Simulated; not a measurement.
## KTaSe3 (model cell, started as cubic perovskite with Ta in the octahedra): phonon inputs changed

Aim: a phonon run on KTaSe3 (model cell, started as cubic perovskite with Ta in the octahedra) at the usual settings, then tests of other inputs against it.

Program: an electronic-structure code. Level of theory: DFT LDA, scalar-relativistic, plane waves, PAW; PAW set soft_1. Results are calculated unless marked as measured.

The structure was built from a prototype and need not be the compound's stable phase.

## Step 1: Starting point

It takes space group Pm-3m (No. 221, cubic). The conventional cell has a = 4.999 Å, b = 4.999 Å, c = 4.999 Å, α = 90.00°, β = 90.00°, γ = 90.00°. K has 12 Se at 3.53 Å nearest. Nearest to Ta lie 6 Se at 2.50 Å. Se has 2 Ta at 2.50 Å and 4 K at 3.53 Å nearest. Farther neighbours and most contacts between anions are not listed.

## Step 2: Linear response at the zone centre

The cell comes from relaxations at this level that are not shown. The zone centre comes first: it holds the modes that light can see, as far as symmetry allows. No field response is asked, since the mesh shows no gap.

Input file input.yaml:

```yaml
crystal:
  lattice:
    - [4.998906978, 0.0, 0.0]
    - [0.0, 4.998906978, 0.0]
    - [0.0, 0.0, 4.998906978]
  atoms:
    - { symbol: K, position: [0.0, 0.0, 0.0] }
    - { symbol: Ta, position: [0.5, 0.5, 0.5] }
    - { symbol: Se, position: [0.5, 0.5, 0.0] }
    - { symbol: Se, position: [0.5, 0.0, 0.5] }
    - { symbol: Se, position: [0.0, 0.5, 0.5] }
kpoints:
  mp_grid: { grid: [8, 8, 8] }
hamiltonian:
  xc: lda
  pseudopotentials: { kind: paw, paw: { folder: soft_1 }, xc_functional: pbe }
scf:
  occupations: { method: methfessel_paxton, width: 0.2 }
output:
  eigenvalues: true
phonons:
  method: dfpt
```

On the command line:

```sh
dft run input.yaml --threads 4 --pin off --max-ram 16384MiB --backend cpu --events-out ev --progress --plain --runs-dir out
```

Numbers of over 12 decimals in the logs are rounded to 6 here.

Output:

```text
zone centre: on kpoints.mp_grid the ground state, and the responses unless they are solved on pairs of k-points, stand on 125 of the mesh's 512 k-points, reduced under 8 symmetry operations, with k and −k counted as one. Each operation leaves every solved displacement unchanged or reverses it
Engine: dft, aarch64-unknown-linux-gnu
Pseudopotentials: kind: paw
Pseudopotential: K, paw, valence charge 9, recommended cutoff 420 eV (normal), soft_1/K.paw
Pseudopotential: Ta, paw, valence charge 13, recommended cutoff 420 eV (normal), soft_1/Ta.paw
Pseudopotential: Se, paw, valence charge 16, recommended cutoff 420 eV (normal), soft_1/Se.paw
Functional definition: SPW92
  exchange = slater_x
  correlation = pw_c
Crystal: 5 atoms, lattice volume = 124.918 Å³
Basis set: ecut = 420 eV, 2469 PW (Γ), exchange–correlation on 72×72×72 points (8 copies of the dense FFT grid, shifted against one another)
Bands: 42, of which v1, the nominal top of the filled ones, is band 35 counted from 1 (34 counted from 0)
Symmetry: 48 space group operations
k-points: 125 of 512 (irreducible under 8 space group operations)
Non-local potential: K, projectors of the file, l = 0: 3, l = 1: 2, l = 2: 2
Non-local potential: Ta, projectors of the file, l = 0: 3, l = 1: 2, l = 2: 2, l = 3: 1
Non-local potential: Se, projectors of the file, l = 0: 2, l = 1: 2, l = 2: 3, l = 3: 1
PAW form: soft (Blöchl's): semilocal exchange-correlation on the pseudo side does not see the compensation charge
PAW frozen core: K, regenerated for the run's functional, and the local potential with it (the file was generated under x = pbe(κ = 0.804, μ = 0.219515), c = pbe(β = 0.066725))
PAW frozen core: Ta, regenerated for the run's functional, and the local potential with it (the file was generated under x = pbe(κ = 0.804, μ = 0.219515), c = pbe(β = 0.066725))
PAW frozen core: Se, regenerated for the run's functional, and the local potential with it (the file was generated under x = pbe(κ = 0.804, μ = 0.219515), c = pbe(β = 0.066725))
PAW one-centre angular grid: K, 110 points (default); XC on 64 Gauss nodes
PAW one-centre angular grid: Ta, 590 points (default); XC on 64 Gauss nodes
PAW one-centre angular grid: Se, 590 points (default); XC on 64 Gauss nodes
Initial density: superposition of atomic densities (chi_scale 0.1, normalization cell, long waves kept (reshape's long-wave potential 0.00 eV rms))
Initial wavefunctions: pseudopotential atomic-orbital guess
Functional: x = slater, c = lda
SCF iter   1: F=—  HF=-27334.667809 eV  |F-HF|=—  |Δ(HF+E_count)|=         —  Δρ=4.68e-2  dr2=4.82e0  ethr=3.10e-3  ⟨swp⟩=7.6  Hψ=20026  notcnv=0
preconditioner: auto → Kerker (q_TF=auto, 2.477 Å⁻¹)  [metal: Δε(μ)=0.057 eV  Ē_g=10.276 eV  σ=0.200 eV  W_gap=0.24  n_scr=26 (ndim 8)  ℏωp=18.2 eV  f_vac=0.008  D(μ)=3.45/eV (n_scr^D=26)]
SCF iter   2: F=—  HF=-27333.747831 eV  |F-HF|=—  |Δ(HF+E_count)|=   9.20e-1  S|Δr|=    0.00e0  Δρ=2.40e-2  dr2=1.29e0  ethr=3.10e-3  ⟨swp⟩=2.1  Hψ=7817  notcnv=0  defer=210
SCF iter   3: F=—  HF=-27333.344701 eV  |F-HF|=—  |Δ(HF+E_count)|=   4.03e-1  S|Δr|=    0.00e0  Δρ=5.89e-3  dr2=9.96e-2  ethr=1.84e-3  ⟨swp⟩=2.4  Hψ=7763  notcnv=0  defer=210
SCF iter   4: F=—  HF=-27333.312585 eV  |F-HF|=—  |Δ(HF+E_count)|=   3.21e-2  S|Δr|=    0.00e0  Δρ=3.05e-3  dr2=3.68e-2  ethr=1.42e-4  ⟨swp⟩=2.0  Hψ=10169  notcnv=0  defer=211
SCF iter   5: F=—  HF=-27333.295162 eV  |F-HF|=—  |Δ(HF+E_count)|=   1.74e-2  S|Δr|=    0.00e0  Δρ=1.42e-3  dr2=5.37e-3  ethr=5.26e-5  ⟨swp⟩=2.3  Hψ=9087  notcnv=0  defer=211
SCF iter   6: F=—  HF=-27333.293291 eV  |F-HF|=—  |Δ(HF+E_count)|=   1.87e-3  S|Δr|=    0.00e0  Δρ=3.60e-4  dr2=2.85e-4  ethr=7.68e-6  ⟨swp⟩=2.0  Hψ=6830  notcnv=0  defer=211
SCF iter   7: F=—  HF=-27333.293276 eV  |F-HF|=—  |Δ(HF+E_count)|=   1.51e-5  S|Δr|=    0.00e0  Δρ=1.29e-4  dr2=3.78e-5  ethr=4.08e-7  ⟨swp⟩=2.0  Hψ=6774  notcnv=0  defer=211
SCF iter   8: F=—  HF=-27333.293275 eV  |F-HF|=—  |Δ(HF+E_count)|=   9.91e-7  S|Δr|=    0.00e0  Δρ=3.43e-5  dr2=2.86e-6  ethr=5.39e-8  ⟨swp⟩=2.0  Hψ=6018  notcnv=0  defer=211
SCF iter   9: F=—  HF=-27333.293275 eV  |F-HF|=—  |Δ(HF+E_count)|=   4.43e-7  S|Δr|=    0.00e0  Δρ=1.03e-5  dr2=2.51e-7  ethr=4.09e-9  ⟨swp⟩=2.0  Hψ=9262  notcnv=0  defer=211
SCF iter  10: F=—  HF=-27333.293275 eV  |F-HF|=—  |Δ(HF+E_count)|=   4.91e-8  S|Δr|=    0.00e0  Δρ=2.96e-6  dr2=1.16e-8  ethr=3.59e-10  ⟨swp⟩=2.2  Hψ=8218  notcnv=0  defer=211
SCF iter  11: F=—  HF=-27333.293275 eV  |F-HF|=—  |Δ(HF+E_count)|=   5.94e-9  S|Δr|=    0.00e0  Δρ=5.53e-7  dr2=4.42e-10  ethr=1.65e-11  ⟨swp⟩=2.0  Hψ=5773  notcnv=0  defer=211
SCF iter  12: F=—  HF=-27333.293275 eV  |F-HF|=—  |Δ(HF+E_count)|=  2.29e-10  S|Δr|=    0.00e0  Δρ=1.62e-7  dr2=3.47e-11  ethr=1.00e-12  ⟨swp⟩=2.2  Hψ=9201  notcnv=0  defer=211
SCF iter  13: F=-27333.293275 eV  HF=-27333.293275 eV  |F-HF|=1.46e-11  |Δ(HF+E_count)|=  3.64e-12  S|Δr|=    0.00e0  Δρ=3.33e-8  dr2=9.39e-13  ethr=1.00e-12  ⟨swp⟩=11.7  Hψ=28483  notcnv=0
SCF 1 converged in 13 iterations: F = -27333.293275 eV  dr2 = 9.39e-13
  greatest PAW one-centre occupation: 1.000 electrons in one spin orbital (limit 2), on the Se atom at site 4 (counted from 0), in its partial waves of l = 2
DFPT response loops at Γ: preconditioner auto → Kerker (q_TF=auto, 2.477 Å⁻¹) (partly filled bands, converged f_vac=0.042); β = 1.00, the filter's whole step (`scf.mixing.beta` (0.50) is not read by the response loops under this deck's `scf.mixing.preconditioner`; to damp them name `kerker` or `kerker_dos`, under which they read `scf.mixing.beta`, and type it under 1.00, their step now; both keys bind the ground state too); Broyden in place of MSR1
SCF converged after 13 iterations
Stability not checked: this state was not tested for a lower state beside it, because cold or Methfessel-Paxton smearing, or corrected tetrahedra, fill the levels in a way that the test cannot read (fill_not_monotonic; see scf.lower_state_search)
Free energy (F): -27333.293275 eV
Harris-Foulkes:  -27333.293275 eV  (|F-HF|=1.46e-11)
Internal energy: -27333.281853 eV  (E = F + TS)
E sigma→0 (E₀):  -27333.290420 eV
Entropy (-TS):   -0.011422 eV (-2.284 meV/atom)
Fermi energy:    8.278294 eV
Step filling:    the computed levels leave a gap of 0.0714 eV = 0.4 smearing widths at the electron count; against every level under it full and every level over it empty, smearing changes F+E_penalty+E_count by -2.560 meV and its σ→0 estimate by +0.295 meV
--- Per-component energies (eV) ---
  E_band       = -1468.784411
  E_kinetic    = 983.652234
  E_local      = -10023.614349  (includes V_loc(G=0)·N_el)
  E_nonlocal   = -1042.091052
  E_hartree    = 5002.893353
  E_xc         = -706.878236
  E_vxc        = -670.917186  (∫ρ·V_xc dr)
  E_paw        = -14938.060108  (= ΣΔE_a)
  E_vpaw       = -721.599687  (= ΣTr[D̂ρ^β])
  E_aug_tail   = -0.001027  (compensation charges beyond the density's cutoff)
  E_ewald      = -6616.351246
  E_core_change = 7.168577  (= ΣΔE_core)
  E_smearing   = -0.011422  (= −TS)
  E_closure    = 0.000000  (closes the sum)
  Σ components = -27333.293275   (vs F -27333.293275, Δ=0.00e0)
--- Band table (eV; the first three rows and the last of 125) ---
  k-point 0: bands = [... 31 lower, 6.9847, 7.4134, 7.4134, 7.4134, 7.7858, 7.7858, 7.7858, 9.8038, ... 3 higher]
  k-point 1: bands = [... 31 lower, 6.8767, 7.1222, 7.4227, 7.4874, 7.4874, 8.3395, 8.3395, 9.8178, ... 3 higher]
  k-point 2: bands = [... 31 lower, 6.2446, 6.6428, 7.4457, 7.4753, 7.4753, 9.2217, 9.2217, 9.8428, ... 3 higher]
  k-point 124: bands = [... 31 lower, 3.6641, 8.5047, 8.5047, 8.5047, 10.4980, 10.4980, 10.4980, 11.5624, ... 3 higher]
--- Phonons (Γ-DFPT): 4 representative perturbations + reference, on 125 of 512 k-points (Σ response iterations 13) ---
  k mesh reduced under 8 symmetry operations, with k and −k counted as one. Each operation leaves every solved displacement unchanged or reverses it
  ASR residual: 4.046e-5 → 0.000e0 eV/Å²; symmetrization residual: 5.599e-6 eV/Å²
  ASR residual per site (eV/Å²): 1.07e-5 1.04e-6 4.05e-5 4.05e-5 4.05e-5
  Γ frequencies (cm⁻¹): 0.00 0.00 0.00 45.85 45.85 45.85 61.21 61.21 61.21 80.42 80.42 80.42 230.71 230.71 230.71
  non-analytic LO–TO correction: not included (Born effective charges unavailable; polar crystals: no LO–TO splitting at Γ)
```

Elapsed: 1.7 min, on 4 threads of Arm Neoverse V1, shared host; peak memory 2.2 GiB.

Reading the cycles: dr2 is the Hartree energy of the density residual (eV), the measure of convergence; HF is the Harris–Foulkes estimate of the energy, which meets the free energy F at convergence.

Numbers from this step:

```yaml
volume_per_atom: 24.98 Å³
gap_on_the_k_mesh: 0 eV
sum_rule_residual_before_enforcement: 4.05e-5 eV/Å²
point_group: m-3m
highest_optical_mode_at_the_zone_centre_no_lo_to_term: 230.7 cm⁻¹
lowest_optical_zone_centre_mode: 45.85 cm⁻¹
```

Patterns of degenerate modes are one choice out of their space. The modes at Γ (shares of kinetic energy by element, %):

```tsv
mode	frequency (cm⁻¹)	symmetry	K %	Ta %	Se %
1	0.0	acoustic	9	40	52
2	0.0	acoustic	9	40	52
3	0.0	acoustic	9	40	52
4	45.9	T1u	22	48	30
5	45.9	T1u	22	48	30
6	45.9	T1u	22	48	30
7	61.2	T2u	0	0	100
8	61.2	T2u	0	0	100
9	61.2	T2u	0	0	100
10	80.4	T1u	69	3	27
11	80.4	T1u	69	3	27
12	80.4	T1u	69	3	27
13	230.7	T1u	0	9	91
14	230.7	T1u	0	9	91
15	230.7	T1u	0	9	91
```

Displacements in mode 5 (45.9 cm⁻¹), the largest set to 1:
```
K1   0.07 -1.00  0.91
Ta2 -0.05  0.69 -0.63
Se3  0.04 -0.58 -0.06
Se4  0.04  0.07  0.52
Se5  0.00 -0.58  0.52
```

Displacements in mode 15 (230.7 cm⁻¹), the largest set to 1:
```
K1   0.00  0.00  0.02
Ta2  0.00 -0.02 -0.22
Se3  0.00 -0.02  1.00
Se4  0.00  0.09 -0.25
Se5  0.00 -0.02 -0.25
```

Before it was imposed, the acoustic sum rule was missed by 4.0e-5 eV/Å². Small misses are needed for a sound result but don't prove that mesh and cutoff are converged. The lowest optical mode is real, 45.9 cm⁻¹.

## Step 3: Phonons on a q mesh

Stability and thermal properties need the whole zone. Linear response on a 2×2×2 q mesh gives force constants as far as a supercell of that size would.

input.yaml, as its differences from that of step 2:

```diff
@@ -22 +22,8 @@
   method: dfpt
+  qmesh: [2, 2, 2]
+  temperatures: { t_max: 1000, t_step: 50 }
+  qpath:
+    path:
+      - [[0.0, 0.0, 0.0], [0.0, 0.5, 0.0], [0.5, 0.5, 0.0], [0.0, 0.0, 0.0], [0.5, 0.5, 0.5], [0.0, 0.5, 0.0]]
+      - [[0.5, 0.5, 0.5], [0.5, 0.5, 0.0]]
+    npoints: 10
```

Output:

```text
[...]
Crystal: 5 atoms, lattice volume = 124.918 Å³
Basis set: ecut = 420 eV, 2469 PW (Γ), exchange–correlation on 72×72×72 points (8 copies of the dense FFT grid, shifted against one another)
Bands: 42, of which v1, the nominal top of the filled ones, is band 35 counted from 1 (34 counted from 0)
Symmetry: 48 space group operations
k-points: 35 of 512
[...]
SCF iter   1: F=—  HF=-27334.667826 eV  |F-HF|=—  |Δ(HF+E_count)|=         —  Δρ=4.68e-2  dr2=4.82e0  ethr=3.10e-3  ⟨swp⟩=7.5  Hψ=5542  notcnv=0
[...]
SCF iter  13: F=-27333.293275 eV  HF=-27333.293275 eV  |F-HF|=0.00e0  |Δ(HF+E_count)|=  3.64e-12  S|Δr|=    0.00e0  Δρ=3.29e-8  dr2=8.87e-13  ethr=1.00e-12  ⟨swp⟩=11.2  Hψ=7804  notcnv=0
SCF 1 converged in 13 iterations: F = -27333.293275 eV  dr2 = 8.87e-13
[...]
iter 1 solved again at ethr=2.21e-7 eV; its pass at ethr=3.10e-3 eV (dr2=1.55e-4 eV) is discarded
SCF iter   1: F=—  HF=-27333.293275 eV  |F-HF|=—  |Δ(HF+E_count)|=         —  Δρ=1.01e-6  dr2=9.99e-10  ethr=2.21e-7  ⟨swp⟩=3.0  Hψ=8588  notcnv=0
eigensolver tolerance schedule: the retry pair's looser diagonalisation over-reported the residual by 154956.17 of it (diagonalisation noise at an unbounded share of the residual, at the tolerance the schedule requests for it); recorded, not acted on — ethr = c·dr2/N_el stays at c = 1.0e-1
[...]
SCF iter   2: F=—  HF=-27333.293275 eV  |F-HF|=—  |Δ(HF+E_count)|=   6.53e-7  S|Δr|=    0.00e0  Δρ=1.12e-6  dr2=1.33e-9  ethr=1.43e-12  ⟨swp⟩=3.9  Hψ=4240  notcnv=0
[...]
SCF iter   5: F=-27333.293275 eV  HF=-27333.293275 eV  |F-HF|=3.64e-12  |Δ(HF+E_count)|=  5.09e-11  S|Δr|=    0.00e0  Δρ=2.58e-8  dr2=1.21e-12  ethr=1.00e-12  ⟨swp⟩=3.1  Hψ=4802  notcnv=0
SCF 2 converged in 5 iterations: F = -27333.293275 eV  dr2 = 1.21e-12
[...]
phonons: the bands overlap, so this run is a metal and interpolates without the dipole-dipole term. If the crystal is really an insulator or semiconductor, its LO-TO splitting is missing
NSCF: frozen V_eff on 35 k-points
[...]
DFPT response loops at q = (0, 0, 0) (fractional): preconditioner auto → Kerker (q_TF=auto, 2.477 Å⁻¹) (partly filled bands, converged f_vac=0.042); β = 1.00, the filter's whole step (`scf.mixing.beta` (0.50) is not read by the response loops under this deck's `scf.mixing.preconditioner`; to damp them name `kerker` or `kerker_dos`, under which they read `scf.mixing.beta`, and type it under 1.00, their step now; both keys bind the ground state too); Broyden in place of MSR1
[...]
SCF converged after 13 iterations
[...]
Free energy (F): -27333.293275 eV
[...]
Internal energy: -27333.281853 eV  (E = F + TS)
E sigma→0 (E₀):  -27333.290420 eV
Entropy (-TS):   -0.011422 eV (-2.284 meV/atom)
Fermi energy:    8.278294 eV
[...]
--- Band table (eV; the first three rows and the last of 35) ---
  k-point 0: bands = [... 31 lower, 6.9847, 7.4134, 7.4134, 7.4134, 7.7858, 7.7858, 7.7858, 9.8038, ... 3 higher]
  k-point 1: bands = [... 31 lower, 6.8767, 7.1222, 7.4227, 7.4874, 7.4874, 8.3395, 8.3395, 9.8178, ... 3 higher]
  k-point 2: bands = [... 31 lower, 6.2446, 6.6428, 7.4457, 7.4753, 7.4753, 9.2217, 9.2217, 9.8428, ... 3 higher]
  k-point 34: bands = [... 31 lower, 3.6641, 8.5047, 8.5047, 8.5047, 10.4980, 10.4980, 10.4980, 11.5624, ... 3 higher]
--- Phonons (Γ-DFPT): 4 representative perturbations + reference (Σ response iterations 13) ---
  ASR residual: 3.631e-5 → 0.000e0 eV/Å²; symmetrization residual: 5.595e-6 eV/Å²
  ASR residual per site (eV/Å²): 1.09e-5 4.12e-6 3.63e-5 3.63e-5 3.63e-5
[...]
--- Phonons (arbitrary-q DFPT): 4 irreducible q on the 2×2×2 mesh ---
  q = [0.0000, 0.0000, 0.0000] (star 1, of the zone-centre solve; hermiticity 8.94e-7, symmetrization 8.25e-12): -0.00 -0.00 0.00 45.85 45.85 45.85 61.21 61.21 61.21 80.42 80.42 80.42 230.71 230.71 230.71
  q = [0.0000, 0.0000, -0.5000] (star 3, 9 solved perturbations in 975 linear systems a pass and spin channel, the states on 125 of 512 k-point pairs; hermiticity 5.75e-7, symmetrization 1.16e-12): 13.03 13.03 58.79 58.79 66.56 66.56 74.00 75.70 91.76 94.53 94.53 148.07 229.36 229.36 263.67
[...]
sum rule: each row above includes the acoustic sum rule's correction from the zone centre's row sums; it moved no ω² by more than (0.35 cm⁻¹)²
  mesh force constants: q→R imaginary residual 2.22e-18; ASR residual 3.631e-5 → 0.000e0 eV/Å²; symmetrization residual 1.066e-14 eV/Å²
  interpolated dispersion: 62 rows × 15 modes
  density of states and harmonic sums: on the 14×14×14 q-mesh, interpolated from the force constants of a 2×2×2 supercell (no non-analytic term)
  largest difference from the sums on the solved wave vectors: F 2.31e-1 eV, S 3.14e-4 and C_V 8.49e-5 eV/K
  zero-point energy: 0.095539 eV/cell   skipped modes (ω ≤ 0): 120, of them read as no rigid motion or as one in doubt: 117 (7.853e-1 modes/cell left out, lowest -126.59 cm⁻¹)   left out of the sums: 5.24e-2 of the cell's modes: C_V's classical limit lies that fraction below 3 k_B per atom; for a crystal, a wire or a layer, F and S can be off by more, and a phonons.interpolated_qmesh denser along its periods is the remedy for the sampling
```

It took 7.8 min on 4 threads; peak memory 1.8 GiB.

This step gave:

* sum-rule residual before enforcement: 3.63e-5 eV/Å²
* lowest frequency on the path: -126.6 cm⁻¹
* highest frequency on the path or at a solved wavevector: 302.9 cm⁻¹
* lowest mode on the q mesh (acoustic modes at Γ apart): -126.6 cm⁻¹

Frequencies (cm⁻¹) solved at each irreducible wavevector; negative means imaginary. Frequencies by wavevector, by row:

```tsv
q in reciprocal lattice units	star	mode 1	mode 2	mode 3	mode 4	mode 13	mode 14	mode 15
0 0 0	1	0	0	0	45.9	230.7	230.7	230.7
0 0 -0.5	3	13	13	58.8	58.8	229.4	229.4	263.7
0 -0.5 -0.5	3	-45.4	-19.4	65	65	149.5	228.3	284.8
-0.5 -0.5 -0.5	1	-126.6	-126.6	-48.8	-48.8	149.6	149.6	302.1
```

Symmetry leaves 4 wavevectors to solve. The lowest mode among them, the acoustic zeros apart, lies at q = (-0.5, -0.5, -0.5) and is imaginary, 126.6i cm⁻¹, so the energy falls along it.

[end of part 1 of 2]

[Logs are printed without paths, hosts, clocks, repeated set-up lines and the standing remarks that a program may print on its own settings, such as how far it seeks lower states.]

[Hosts, paths, dates, database ids (printed as entryN), source tags and the programs' standing remarks are cut or masked in the printed files.]
